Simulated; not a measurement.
## PbC (model cell, started as CsCl type), mode at q = (0.25, 0.25, -0.5) of 247.1i cm⁻¹, pattern of space group no. 63: energy from the parent against largest atomic shift, fitted and tested on a withheld row

System: PbC (model cell, started as CsCl type), mode at q = (0.25, 0.25, -0.5) of 247.1i cm⁻¹, pattern of space group no. 63, 4 Pb and 4 C in the cell. Cell as run: a = 4.507, b = 5.520, c = 5.520 Å, angles 70.5, 90.0, 90.0°, 8 atoms. From the study “PbC (model cell, started as CsCl type): a soft mode frozen in”.

Method: DFT LDA, scalar-relativistic, plane waves, PAW. Settings shared by all rows: cutoff 420 eV, Methfessel-Paxton occupations, smearing width 0.15 eV. Each path keeps the symmetry of its pattern, so a lower phase may lie along a pattern not tried. The volume moved by more than a tenth on the k mesh of the start, so the energy gain is rough. Spin-orbit coupling is left out, which can matter for the heavy elements here. A phonon run warned that its eigensolver left some bands unconverged in a pass. The starting cell was built on a prototype and not taken from a measurement, so the phase need not exist.

The table, with one value held back:

```csv
largest atomic shift (Å),energy from the parent (meV/atom)
0,0.00
0.04,-0.98
0.08,-3.92
0.14,-12.33
0.22,-26.50
0.32,?
0.45,-46.47
0.6,-4.74
```

**Question.** What energy from the parent should the row at largest atomic shift = 0.32 Å hold? Fit a suitable law to the other rows.

**Law.** Measured from the parent, where it is zero, the energy is expanded in even powers of the amplitude, as for a mode whose two signs are alike. In symbols, E = c2 u² + c4 u⁴ + c6 u⁶, with energy from the parent in meV/atom.

**Fit.** Least squares on 6 rows gives c2 = -670.434, c4 = 2629.95 and c6 = -2233.91.

```csv
largest atomic shift (Å),computed,fit,computed − fit
0.04,-0.98,-1.066,0.086
0.08,-3.92,-4.184,0.264
0.14,-12.33,-12.147,-0.183
0.22,-26.50,-26.541,0.041
0.45,-46.47,-46.468,-0.002
0.6,-4.74,-4.740,0.000
```

The quadratic term is negative, so the parent is unstable along this mode; the fit's minimum lies at u = 0.4 Å, 49.1 meV/atom down.

**Prediction.** At largest atomic shift = 0.32 Å the law predicts -43.474 meV/atom. The computed value is -41.84 meV/atom, 1.634 above the prediction (3.8 % of it). The row lies between fitted rows, so this is an interpolation. The miss is 12 times the rms residual of the fit, 0.137.

So the prediction fails: the law follows the fitted rows but not this one.

Measured cost of this study's runs, whether or not they are used above (LDA, PbC, cutoff 420 eV), all on 4 threads of Arm Neoverse V1, shared host:

| run | atoms | k-mesh | q-mesh | runs | wall time |
| --- | --- | --- | --- | --- | --- |
| SCF | 2 | 6×6×6 | – | 1 | 0.94 s |
| cell relaxation | 2 | 8×8×8 | – | 1 | 4 s |
| cell relaxation | 2 | 12×12×12 | – | 2 | 3.4 to 4.2 s each |
| DFPT phonons | 2 | 12×12×12 | – | 1 | 7.4 s |
| DFPT phonons | 2 | 12×12×12 | 4×4×4 | 1 | 3 min |
| SCF | 8 | 9×9×8 | – | 9 | 14 to 46 s each |
| SCF | 8 | 8×6×6 | – | 8 | 5.3 to 6 s each |

[Logs are printed without paths, hosts, clocks, repeated set-up lines and the standing remarks that a program may print on its own settings, such as how far it seeks lower states.]

[Hosts, paths, dates, database ids (printed as entryN), source tags and the programs' standing remarks are cut or masked in the printed files.]
